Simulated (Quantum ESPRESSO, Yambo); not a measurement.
# ZrSeS (1T monolayer (Janus)): G0W0 with and without spin-orbit coupling, part 2 of 2

Is the spin-orbit change of the gap of ZrSeS (1T monolayer (Janus)) the same in DFT and in GW?

Quantum ESPRESSO 7.5 and Yambo 5.3.0; PBE and many-body steps on it, plane waves. Known limits of the many-body steps: not at the basis limit; no spin-orbit coupling in some runs.

So far. Step 4 (Scalar-relativistic): The gap on the mesh goes from 0.76 eV to 1.89 eV, a correction of +1.13 eV. Step 5 (Empty states on the mesh, 6×6×1 mesh, 168 bands): On this mesh the gap is 0.643 eV.

## 6. Conversion and set-up

This step: Yambo 5.3.0; conversion and set-up on PBE with spin-orbit coupling, plane waves, norm-conserving pseudopotentials.

On the command line:

```bash
(cd o/x.save; p2y > p2y.log; mv SAVE ../..); yambo > setup.log
```

The log of the run:

```text
 Yambo, version 5.3.0

 [02] CORE Variables Setup
 =========================

  [02.01] Unit cells
  ==================

  Cell kind             :  HCP
  Atoms in the cell     :  Zr  S  Se
  number of Zr atoms    :  1
  number of S  atoms    :  1
  number of Se atoms    :  1

  List of atomic masses
  Mass of Zr    :  91.22400
  Mass of S     :  32.06000
  Mass of Se    :  78.97100

  List of atomic coordinates    : [cc]
  Zr1       :   0.00000   0.00000  15.27467  order 1
  S1       : -0.66909E-09   4.0892       17.892      order 2
[...]
BZ  Q-points                                      :   36

 K/Q-points units:
 rlu = crystal or reduced units; cc = cartesian coordinates; iku = interal k-units

 Q [1]          [rlu]:  0.000000  0.000000  0.000000
 Q [2]          [rlu]: -0.90732E-17  0.16667       0.0000
 Q [3]          [rlu]: -0.18146E-16  0.33333       0.0000
 Q [4]          [rlu]:  0.27220E-16 -0.50000       0.0000
 Q [5]          [rlu]:  0.166667  0.166667  0.000000
 Q [6]          [rlu]:  0.166667  0.333333  0.000000
 Q [7]          [rlu]:  0.333333  0.333333  0.000000

  [03.01] X indexes
  =================

   [03.01.01] Sigma indexes
   ========================

 [06] Game Over & Game summary
```

## 7. With spin-orbit coupling

This step: G0W0 on PBE with spin-orbit coupling, plane waves, norm-conserving pseudopotentials.

The input, gw3.in:

```
HF_and_locXC
gw0
dyson
ppa
em1d
rim_cut
rim_w
RandQpts= 3000000
RandGvec= 100 RL
CUTGeo= "slab z"
RandGvecW= 9 RL
EXXRLvcs= 104 Ry
VXCRLvcs= 416 Ry
Chimod= "HARTREE"
% BndsRnXp
 1 | 168 |
%
NGsBlkXp= 5.5 Ry
% LongDrXp
 1 | 1 | 0 |
%
% GbndRnge
 1 | 168 |
%
DysSolver= "n"
ExtendOut
PPAPntXp= 27.21138 eV
% QPkrange
 1 | 1 | 39 | 46 |
 4 | 4 | 39 | 46 |
%
```

On the command line:

```bash
OMP_NUM_THREADS=1 mpirun -n 4 yambo -F gw3.in -J gw3 -C gw3 > gw3.log
```

The log of the run:

```text
 Yambo, version 5.3.0

 [02] CORE Variables Setup
 =========================

  [... cell, symmetries and grids as in the set-up ...]

  [02.05] Energies & Occupations
  ==============================

  [X] === General ===
  [X] Electronic Temperature                        :  0.000000  0.000000 [eV K]
  [X] Bosonic    Temperature                        :  0.000000  0.000000 [eV K]
  [X] Finite Temperature mode                       : no
  [X] El. density                                   :  0.21578E+24 [cm-3]
  [X] Fermi Level                                   : -0.416703 [eV]

  [X] === Gaps and Widths ===
  [X] Conduction Band Min                           :  0.643470 [eV]
  [X] Valence Band Max                              :  0.000000 [eV]
  [X] Filled Bands                                  :   42
  [X] Empty Bands                                   :   43  168
  [X] Direct Gap                                    :  1.148626 [eV]
  [X] Direct Gap localized at k                     :  1
  [X] Indirect Gap                                  :  0.643470 [eV]
  [X] Indirect Gap between kpts                     :   1   4
  [X] Last valence band width                       :  1.934066 [eV]
  [X] 1st conduction band width                     :  1.203352 [eV]

 [03] Transferred momenta grid and indexing
 ==========================================

 IBZ Q-points                                      :   7
 BZ  Q-points                                      :   36

 K/Q-points units:
 rlu = crystal or reduced units; cc = cartesian coordinates; iku = interal k-units

 Q [1]          [rlu]:  0.000000  0.000000  0.000000
 Q [2]          [rlu]: -0.90732E-17  0.16667       0.0000
 Q [3]          [rlu]: -0.18146E-16  0.33333       0.0000
[...]
RL volume               :  0.188844 [a.u.]
  Integrated volume       :  0.188835 [a.u.]

  [09.03] RIM integrals
  =====================

  Comparison between head Wc = W - v averages: < Wc > [au] RIM-W/RIM

   < -Wc [Q = 1] > 0.374606E-1 0.622911E-4 * < -Wc [Q = 2] > 0.004992 0.004812
   < -Wc [Q = 3] > 0.902346E-3 0.884276E-3 * < -Wc [Q = 4] > 0.308566E-3 0.305399E-3
   < -Wc [Q = 5] > 0.001313 0.001281 * < -Wc [Q = 6] > 0.433717E-3 0.428717E-3
   < -Wc [Q = 7] > 0.208148E-3 0.206725E-3

  Comparison between head Wc = W - v averages: < Wc > [au] RIM-W/RIM

   < -Wc [G = 1,G`=0] > 0.374606E-1 0.622911E-4 * < -Wc [G = 2,G`=0] >-0.002105 0.000000
   < -Wc [G = 3,G`=0] >-0.002105 0.000000 * < -Wc [G = 4,G`=0] > 0.317579E-4  0.00000
   < -Wc [G = 5,G`=0] > 0.317764E-4  0.00000 * < -Wc [G = 6,G`=0] > 0.127334E-3  0.00000
   < -Wc [G = 7,G`=0] > 0.127302E-3  0.00000 * < -Wc [G = 8,G`=0] >-0.308493E-4  0.00000
   < -Wc [G = 9,G`=0] >-0.308436E-4  0.00000

 [10] G0W0 (W PPA)
 =================

 [  GW  ] Bands range     :    1  168
 [GW/PPA] G damping       :  0.100000 [eV]

 QP @ state[ 1 ] K range:  1  1
 QP @ state[ 1 ] b range:   39   46
 QP @ state[ 2 ] K range:   4   4
 QP @ state[ 2 ] b range:   39   46

  Sc/G bands                                       :    1  168
  Sc/G damping                                     :  0.100000 ev
  Sc bands terminator                              : no
  Sx RL components                                 :  23619

  QP @ state[ 1 ] K range                          :  1  1
  QP @ state[ 1 ] b range                          :   39   46
  QP @ state[ 2 ] K range                          :   4   4
  QP @ state[ 2 ] b range                          :   39   46
  GF energies kind                                 : Perdew, Burke & Ernzerhof(X)+Perdew, Burke & Ernzerhof(C)
  GF WF`s kind                                     : Perdew, Burke & Ernzerhof(X)+Perdew, Burke & Ernzerhof(C)
  Xs energies kind                                 : Perdew, Burke & Ernzerhof(X)+Perdew, Burke & Ernzerhof(C)
  Xs WF`s kind                                     : Perdew, Burke & Ernzerhof(X)+Perdew, Burke & Ernzerhof(C)

 [14] Game Over & Game summary
```

Numbers from this step:

```
G0W0 gap on the points computed              : 1.766 eV
starting gap on the mesh                     : 0.6435 eV
k of the valence top                         : 0, 0, 0
k of the conduction bottom                   : 0, -0.5, 0
least direct G0W0 gap on the computed points : 2.463 eV
Z at the valence top                         : 0.7407
Z at the conduction bottom                   : 0.7385
```

Against G0W0 in Yambo (6×6×1 mesh, 84 bands, screening to 74.8 eV, Godby-Needs plasmon pole), the gap moves by −0.125 eV.

## 8. The runs together

```csv
run,mesh,bands,screening cutoff (eV),DFT gap (eV),gap on the mesh (eV),direct (eV)
scalar-relativistic,6×6×1,84,74.8,0.756,1.891,2.595
with spin-orbit coupling,6×6×1,168,74.8,0.643,1.766,2.463
```

## 9. Summary of results

```json
{
 "scalar-relativistic": "1.891 eV",
 "with spin-orbit coupling": "1.766 eV",
 "known limits": "not at the basis limit; no spin-orbit coupling in some runs"
}
```

With spin-orbit coupling: −0.125 eV against scalar-relativistic, −0.113 eV of it in the start. Bands and cutoff are finite, so the gap is not at the basis limit. The miss can reach some tenths of an eV and take either sign; the mesh is an error of its own. In the G0W0 runs levels were corrected at 2 k points alone, so a gap called «on the mesh» is the least over those, and an edge elsewhere would be missed.

[Paths, hosts, dates, memory and timing lines, banners, echoed tables and standing remarks are left out of the program output.]

[Logs are printed without paths, hosts, clocks, repeated set-up lines and the standing remarks that a program may print on its own settings, such as how far it seeks lower states.]

[Runs of the session that timed out or met a known fault of the program may be left out.]

[Hosts, paths, dates, database ids (printed as entryN), source tags and the programs' standing remarks are cut or masked in the printed files.]
